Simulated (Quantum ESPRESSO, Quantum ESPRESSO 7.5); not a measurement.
# puckered GeSe, 1 layer: a series in strain along the first axis

What law, if any, do the results for puckered GeSe, 1 layer follow against strain along the first axis?

Main program and level: Quantum ESPRESSO 7.5; plane-wave DFT, PBE, GBRV ultrasoft pseudopotentials.

## Step 1: Set-up

The cell holds 4 atoms: 2 Ge and 2 Se. Its edges and angles: a = 4.260 Å, b = 3.980 Å, c = 17.596 Å, α = 90.0°, β = 90.0°, γ = 90.0°. It derives from GeSe. Vacuum lies along c.

Structure file:

```cif
data_structure
_symmetry_space_group_name_H-M 'P 1'
_symmetry_Int_Tables_number 1
_cell_length_a 4.2600
_cell_length_b 3.9800
_cell_length_c 17.5960
_cell_angle_alpha 90.000
_cell_angle_beta 90.000
_cell_angle_gamma 90.000
_cell_volume 298.34
loop_
_atom_site_label
_atom_site_type_symbol
_atom_site_fract_x
_atom_site_fract_y
_atom_site_fract_z
_atom_site_occupancy
Ge1 Ge 0.06000 0.00000 0.42623 1
Se2 Se 0.44000 0.50000 0.43192 1
Se3 Se 0.94000 0.00000 0.56808 1
Ge4 Ge 0.56000 0.50000 0.57377 1
```

Set-up: Cell and atoms are first relaxed; each strained cell is then held, the other axis too, and the atoms relax in it. A periodic run with 15 Å of vacuum in the starting cell gives the vacuum levels, and bands follow along a path.

Members -2, -1, 0, 1 and 2 took the same steps and show in the table alone.

## Step 2: Variable-cell relaxation of the reference

What the set-up leaves free in this member is relaxed.

ref.relax.in reads:

```
&control
  prefix = 'ref.relax'
  outdir = './out'
  pseudo_dir = './pseudo'
  nstep = 80
  forc_conv_thr = 0.0004
  calculation = 'vc-relax'
  etot_conv_thr = 1e-06
/
&system
  ibrav = 0
  nat = 4
  ntyp = 2
  ecutwfc = 50
  ecutrho = 250
  occupations = 'smearing'
  smearing = 'fd'
  degauss = 0.004
/
&electrons
  conv_thr = 1e-09
  mixing_beta = 0.4
  electron_maxstep = 120
  mixing_mode = 'plain'
/
&ions
/
&cell
  cell_dofree = '2Dxy'
  press_conv_thr = 0.3
/
ATOMIC_SPECIES
  Ge  72.6300  ge_pbe_v1.4.uspp.F.UPF
  Se  78.9710  se_pbe_v1.uspp.F.UPF
CELL_PARAMETERS angstrom
  4.26000000000000 0.00000000000000 0.00000000000000
  0.00000000000000 3.98000000000000 0.00000000000000
  0.00000000000000 0.00000000000000 17.59600000000000
ATOMIC_POSITIONS crystal
  Ge  0.060000000000 0.000000000000 0.426233234826
  Se  0.440000000000 0.500000000000 0.431916344624
  Se  0.940000000000 0.000000000000 0.568083655376
  Ge  0.560000000000 0.500000000000 0.573766765174
K_POINTS automatic
  8 8 1 0 0 0
```

On the command line:

```sh
> OMP_NUM_THREADS=1 mpirun -n 4 pw.x -nk 4 -in ref.relax.in > ref.relax.out
```

The program printed:

```text
Program PWSCF v.7.5 starts
[citation notice left out]

     Parallel version (MPI & OpenMP), running on       4 processor cores
     Number of MPI processes:                 4
     Threads/MPI process:                     1

     MPI processes distributed on     1 nodes
[...]
Current dimensions of program PWSCF are:
     Max number of different atomic species (ntypx) = 10
     Max number of k-points (npk) =  40000
     Max angular momentum in pseudopotentials (lmaxx) =  4
     Message from routine setup:
     using ibrav=0 with symmetry is DISCOURAGED, use correct ibrav instead

     K-points division:     npool     =       4
     Subspace diagonalization in iterative solution of the eigenvalue problem:
     a serial algorithm will be used

     G-vector sticks info
     --------------------
     sticks:   dense  smooth     PW     G-vecs:    dense   smooth      PW
     Sum        1201     953    281               134275    96097   15161

     Using Slab Decomposition

     bravais-lattice index     =            0
     lattice parameter (alat)  =       8.0502  a.u.
     unit-cell volume          =    2013.2756 (a.u.)^3
     number of atoms/cell      =            4
     number of atomic types    =            2
     number of electrons       =        40.00
     number of Kohn-Sham states=           24
     kinetic-energy cutoff     =      50.0000  Ry
     charge density cutoff     =     250.0000  Ry
     scf convergence threshold =      1.0E-09
     mixing beta               =       0.4000
     number of iterations used =            8  plain     mixing
     energy convergence thresh.=      1.0E-06
     force convergence thresh. =      4.0E-04
     press convergence thresh. =      3.0E-01
     Exchange-correlation= SLA  PW   PBE  PBE
                           (   1   4   3   4   0   0   0)
     nstep                     =           80

     celldm(1)=   8.050233  celldm(2)=   0.000000  celldm(3)=   0.000000
     celldm(4)=   0.000000  celldm(5)=   0.000000  celldm(6)=   0.000000

     crystal axes: (cart. coord. in units of alat)
               a(1) = (   1.000000   0.000000   0.000000 )
               a(2) = (   0.000000   0.934272   0.000000 )
               a(3) = (   0.000000   0.000000   4.130516 )

     reciprocal axes: (cart. coord. in units 2 pi/alat)
               b(1) = (  1.000000  0.000000  0.000000 )
               b(2) = (  0.000000  1.070352  0.000000 )
               b(3) = (  0.000000  0.000000  0.242100 )

     PseudoPot. # 1 for Ge read from file:
     ./pseudo/ge_pbe_v1.4.uspp.F.UPF
     Pseudo is Ultrasoft + core correction, Zval = 14.0
     Generated by new atomic code, or converted to UPF format
     Using radial grid of  873 points,  6 beta functions with:
                l(1) =   0
                l(2) =   0
                l(3) =   1
                l(4) =   1
                l(5) =   2
                l(6) =   2
     Q(r) pseudized with  8 coefficients,  rinner =    1.400   1.400   1.400
                                                       1.400   1.400

     PseudoPot. # 2 for Se read from file:
     ./pseudo/se_pbe_v1.uspp.F.UPF
     Pseudo is Ultrasoft + core correction, Zval =  6.0
     Generated by new atomic code, or converted to UPF format
     Using radial grid of  877 points,  6 beta functions with:
                l(1) =   0
                l(2) =   0
                l(3) =   1
                l(4) =   1
                l(5) =   2
                l(6) =   2
     Q(r) pseudized with  8 coefficients,  rinner =    1.300   1.300   1.300
                                                       1.300   1.300

     atomic species   valence    mass     pseudopotential
     Ge               14.00    72.63000     Ge( 1.00)
     Se                6.00    78.97100     Se( 1.00)

      4 Sym. Ops. (no inversion) found ( 2 have fractional translation)

   Cartesian axes

     site n.     atom                  positions (alat units)
         1        Ge     tau(   1) = (   0.0600000   0.0000000   1.7605634  )
         2        Se     tau(   2) = (   0.4400000   0.4671362   1.7840376  )
         3        Se     tau(   3) = (   0.9400000   0.0000000   2.3464789  )
         4        Ge     tau(   4) = (   0.5600000   0.4671362   2.3699531  )

     number of k points=    25  Fermi-Dirac smearing, width (Ry)=  0.0040
                       cart. coord. in units 2pi/alat
        k(    1) = (   0.0000000   0.0000000   0.0000000), wk =   0.0312500
        k(    2) = (   0.0000000   0.1337940   0.0000000), wk =   0.0625000
        k(    3) = (   0.0000000   0.2675879   0.0000000), wk =   0.0625000
        k(    4) = (   0.0000000   0.4013819   0.0000000), wk =   0.0625000
        k(    5) = (   0.0000000  -0.5351759   0.0000000), wk =   0.0312500
        k(    6) = (   0.1250000   0.0000000   0.0000000), wk =   0.0625000
        k(    7) = (   0.1250000   0.1337940   0.0000000), wk =   0.1250000
        k(    8) = (   0.1250000   0.2675879   0.0000000), wk =   0.1250000
        k(    9) = (   0.1250000   0.4013819   0.0000000), wk =   0.1250000
        k(   10) = (   0.1250000  -0.5351759   0.0000000), wk =   0.0625000
[...]
k(   25) = (  -0.5000000  -0.5351759   0.0000000), wk =   0.0312500

     Dense  grid:   134275 G-vectors     FFT dimensions: (  48,  40, 180)

     Smooth grid:    96097 G-vectors     FFT dimensions: (  40,  36, 150)

     Estimated max dynamical RAM per process >     240.59 MB

     Estimated total dynamical RAM >     864.01 MB

     Initial potential from superposition of free atoms

     starting charge      39.9981, renormalised to      40.0000

     negative rho (up, down):  2.141E-04 0.000E+00
     Starting wfcs are   26 randomized atomic wfcs

     total cpu time spent up to now is        1.9 secs

     per-process dynamical memory:   124.6 Mb

     Self-consistent Calculation

     iteration #  1     ecut=    50.00 Ry     beta= 0.40
     Davidson diagonalization with overlap
     ethr =  1.00E-02,  avg # of iterations =  2.3

     Threshold (ethr) on eigenvalues was too large:
     Diagonalizing with lowered threshold

     Davidson diagonalization with overlap
     ethr =  1.90E-04,  avg # of iterations =  2.5

     negative rho (up, down):  2.279E-04 0.000E+00

     total cpu time spent up to now is        7.5 secs

     total energy              =    -514.54747228 Ry
     estimated scf accuracy    <       0.07487012 Ry

     iteration #  2     ecut=    50.00 Ry     beta= 0.40
[...]
negative rho (up, down):  2.730E-04 0.000E+00

[...]
total   stress  (Ry/bohr**3)                   (kbar)     P=        4.92
   0.00006370   0.00000000   0.00000000            9.37        0.00        0.00
   0.00000000   0.00002736   0.00000000            0.00        4.02        0.00
   0.00000000   0.00000000   0.00000931            0.00        0.00        1.37

     Energy error            =      1.8E-03 Ry
     Gradient error          =      1.5E-02 Ry/Bohr
     Cell gradient error     =      9.4E+00 kbar

     number of scf cycles    =   2
     number of bfgs steps    =   1

     enthalpy           old  =    -514.5588285707 Ry
     enthalpy           new  =    -514.5605917986 Ry

     CASE: enthalpy          _new < enthalpy          _old

     new trust radius        =       0.0223049607 bohr
     new conv_thr            =       0.0000000004 Ry

     new unit-cell volume =   2025.77528 a.u.^3 (   300.18893 Ang^3 )
     density =      1.67721 g/cm^3

CELL_PARAMETERS (angstrom)
   4.277972633   0.000000000   0.000000000
   0.000000000   3.987885777   0.000000000
   0.000000000   0.000000000  17.596000000

ATOMIC_POSITIONS (crystal)
Ge               0.0549256141        0.0000000000        0.4261947866
Se               0.4450743859        0.5000000000        0.4315642942
Se               0.9450743859        0.0000000000        0.5684357058
Ge               0.5549256141        0.5000000000        0.5738052134

[...]
NEW-OLD atomic charge density approx. for the potential
     New effective cutoffs (rho, wfc):  249.75   49.98

     negative rho (up, down):  3.910E-04 0.000E+00

     total cpu time spent up to now is       70.8 secs

     per-process dynamical memory:   132.8 Mb

     Self-consistent Calculation

     iteration #  1     ecut=    50.00 Ry     beta= 0.40
     Davidson diagonalization with overlap
     ethr =  1.00E-06,  avg # of iterations =  5.1

     negative rho (up, down):  3.889E-04 0.000E+00

     total cpu time spent up to now is       76.2 secs

     total energy              =    -514.56201616 Ry
     estimated scf accuracy    <       0.00006426 Ry

[...]
iteration #  7     ecut=    50.00 Ry     beta= 0.40
[...]
negative rho (up, down):  3.893E-04 0.000E+00

[...]
End of self-consistent calculation

[...]
the Fermi energy is    -0.4360 ev

!    total energy              =    -514.56203403 Ry
     estimated scf accuracy    <          1.4E-10 Ry
     smearing contrib. (-TS)   =      -0.00000004 Ry
     internal energy E=F+TS    =    -514.56203399 Ry

     The total energy is F=E-TS. E is the sum of the following terms:
     one-electron contribution =   -1269.30718911 Ry
     hartree contribution      =     654.34793292 Ry
     xc contribution           =    -175.79416933 Ry
     ewald contribution        =     276.19139153 Ry

     convergence has been achieved in   7 iterations

     negative rho (up, down):  3.893E-04 0.000E+00

     Forces acting on atoms (cartesian axes, Ry/au):

     atom    1 type  1   force =    -0.01055415    0.00000000    0.00151333
     atom    2 type  2   force =     0.01055415    0.00000000   -0.00419639
     atom    3 type  2   force =     0.01055415    0.00000000    0.00419639
     atom    4 type  1   force =    -0.01055415   -0.00000000   -0.00151333

     Total force =     0.022031     Total SCF correction =     0.000020

     Computing stress (Cartesian axis) and pressure

     negative rho (up, down):  3.893E-04 0.000E+00
          total   stress  (Ry/bohr**3)                   (kbar)     P=        3.26
   0.00004724   0.00000000   0.00000000            6.95        0.00        0.00
   0.00000000   0.00001458   0.00000000            0.00        2.15        0.00
   0.00000000   0.00000000   0.00000470            0.00        0.00        0.69

     Energy error            =      1.4E-03 Ry
     Gradient error          =      1.1E-02 Ry/Bohr
     Cell gradient error     =      6.9E+00 kbar

     number of scf cycles    =   3
     number of bfgs steps    =   2

     enthalpy           old  =    -514.5605917986 Ry
     enthalpy           new  =    -514.5620340303 Ry

     CASE: enthalpy          _new < enthalpy          _old

     new trust radius        =       0.0335257603 bohr
     new conv_thr            =       0.0000000003 Ry

     new unit-cell volume =   2035.12434 a.u.^3 (   301.57431 Ang^3 )
     density =      1.66950 g/cm^3

CELL_PARAMETERS (angstrom)
   4.292608067   0.000000000   0.000000000
   0.000000000   3.992630836   0.000000000
   0.000000000   0.000000000  17.596000000

ATOMIC_POSITIONS (crystal)
Ge               0.0510320204        0.0000000000        0.4262873481
Se               0.4489679796        0.5000000000        0.4312172042
Se               0.9489679796        0.0000000000        0.5687827958
Ge               0.5510320204        0.5000000000        0.5737126519

[...]
NEW-OLD atomic charge density approx. for the potential
     New effective cutoffs (rho, wfc):  249.68   49.97

     negative rho (up, down):  3.963E-04 0.000E+00

     total cpu time spent up to now is      100.0 secs

     per-process dynamical memory:   132.8 Mb

[...]
!    total energy              =    -514.56334202 Ry
[...]
Total force =     0.011352     Total SCF correction =     0.000030
[...]
number of bfgs steps    =   3
[...]
new trust radius        =       0.0308290115 bohr
[...]
!    total energy              =    -514.56380545 Ry
[...]
Total force =     0.007801     Total SCF correction =     0.000017
[...]
number of bfgs steps    =   4
[...]
new trust radius        =       0.0095060174 bohr
[...]
!    total energy              =    -514.56389788 Ry
[...]
Total force =     0.007987     Total SCF correction =     0.000039
[...]
number of bfgs steps    =   5
[...]
new trust radius        =       0.0104606569 bohr
[...]
!    total energy              =    -514.56400822 Ry
[...]
Total force =     0.008053     Total SCF correction =     0.000025
[...]
number of bfgs steps    =   6
[...]
new trust radius        =       0.0156931780 bohr
[...]
!    total energy              =    -514.56510471 Ry
[...]
Total force =     0.000531     Total SCF correction =     0.000003
[...]
number of bfgs steps    =  24
[...]
new trust radius        =       0.0041121700 bohr
[...]
!    total energy              =    -514.56510577 Ry
[...]
Total force =     0.000383     Total SCF correction =     0.000006
[...]
number of bfgs steps    =  25
[...]
new trust radius        =       0.0045051536 bohr
[...]
Self-consistent Calculation

     iteration #  1     ecut=    50.00 Ry     beta= 0.40
     Davidson diagonalization with overlap
     ethr =  1.00E-06,  avg # of iterations =  2.0

     Threshold (ethr) on eigenvalues was too large:
     Diagonalizing with lowered threshold

     Davidson diagonalization with overlap
     ethr =  5.02E-10,  avg # of iterations =  5.2

     negative rho (up, down):  4.006E-04 0.000E+00

     total cpu time spent up to now is      775.3 secs

     total energy              =    -514.56510770 Ry
     estimated scf accuracy    <       0.00000017 Ry

[...]
iteration #  4     ecut=    50.00 Ry     beta= 0.40
[...]
negative rho (up, down):  4.006E-04 0.000E+00

[...]
total energy              =    -514.56510773 Ry
     estimated scf accuracy
[key lines of the parts left out:]
the Fermi energy is    -0.3137 ev
convergence has been achieved in   5 iterations
```

Wall time 16 min (4 MPI ranks of Arm Neoverse V2, shared host); peak memory 1 GiB.

Relaxation path (22 of 32):

```tsv
step	energy less that of the first step (eV)	largest force (eV/Å)	volume (Å³)
1	0.0000	0.5204	298.34
2	-0.0240	0.4063	299.23
4	-0.0614	0.1461	301.57
5	-0.0677	0.1224	302.74
7	-0.0705	0.1202	303.03
8	-0.0727	0.1102	303.04
10	-0.0798	0.1052	302.65
11	-0.0830	0.0889	301.93
13	-0.0847	0.0358	301.10
14	-0.0849	0.0257	301.07
16	-0.0850	0.0057	301.06
17	-0.0850	0.0057	301.04
19	-0.0851	0.0069	300.92
20	-0.0851	0.0077	300.81
22	-0.0852	0.0097	300.41
23	-0.0853	0.0102	300.07
25	-0.0854	0.0077	299.25
26	-0.0854	0.0055	299.18
28	-0.0854	0.0066	299.29
29	-0.0855	0.0064	299.46
31	-0.0855	0.0012	299.56
32	-0.0856	0.0012	299.56
```

```tsv
cell as run	before	after	change
a (Å)	4.260	4.287	+0.6 %
b (Å)	3.980	3.971	-0.2 %
```

The atoms that moved most (Å, along periodic axes as changes of fractional coordinates times the final cell, across vacuum about the mean position):

```tsv
atom	dx	dy	dz	length
Se2	0.069	0.000	-0.101	0.122
Se3	0.069	0.000	0.101	0.122
Ge4	-0.069	0.000	-0.085	0.110
Ge1	-0.069	0.000	0.085	0.110
```

Final coordinates:

```xyz
4
Lattice="4.2868 0.0000 0.0000 0.0000 3.9713 0.0000 0.0000 0.0000 17.5960" Properties=species:S:1:pos:R:3
Ge    0.1880    0.0000    7.5852
Se    1.9554    1.9857    7.4991
Se    4.0988    0.0000   10.0969
Ge    2.3314    1.9857   10.0108
```

 The last row is no step: it is a fresh SCF in the final cell with a new plane-wave basis, -0 meV from the row before.

Read from the output:

```
free energy  : -7001.0151 eV
Fermi energy : -0.3265 eV
```

(Part 1 of 7 ends here.)

[Logs are printed without paths, hosts, clocks, repeated set-up lines and the standing remarks that a program may print on its own settings, such as how far it seeks lower states.]

[Hosts, paths, dates, database ids (printed as entryN), source tags and the programs' standing remarks are cut or masked in the printed files.]

[Maps of the electrostatic potential energy from the unnamed code leave out the sawtooth potential of an applied field or a dipole correction, so their vacuum need not be flat; planar profiles and work functions include it.]
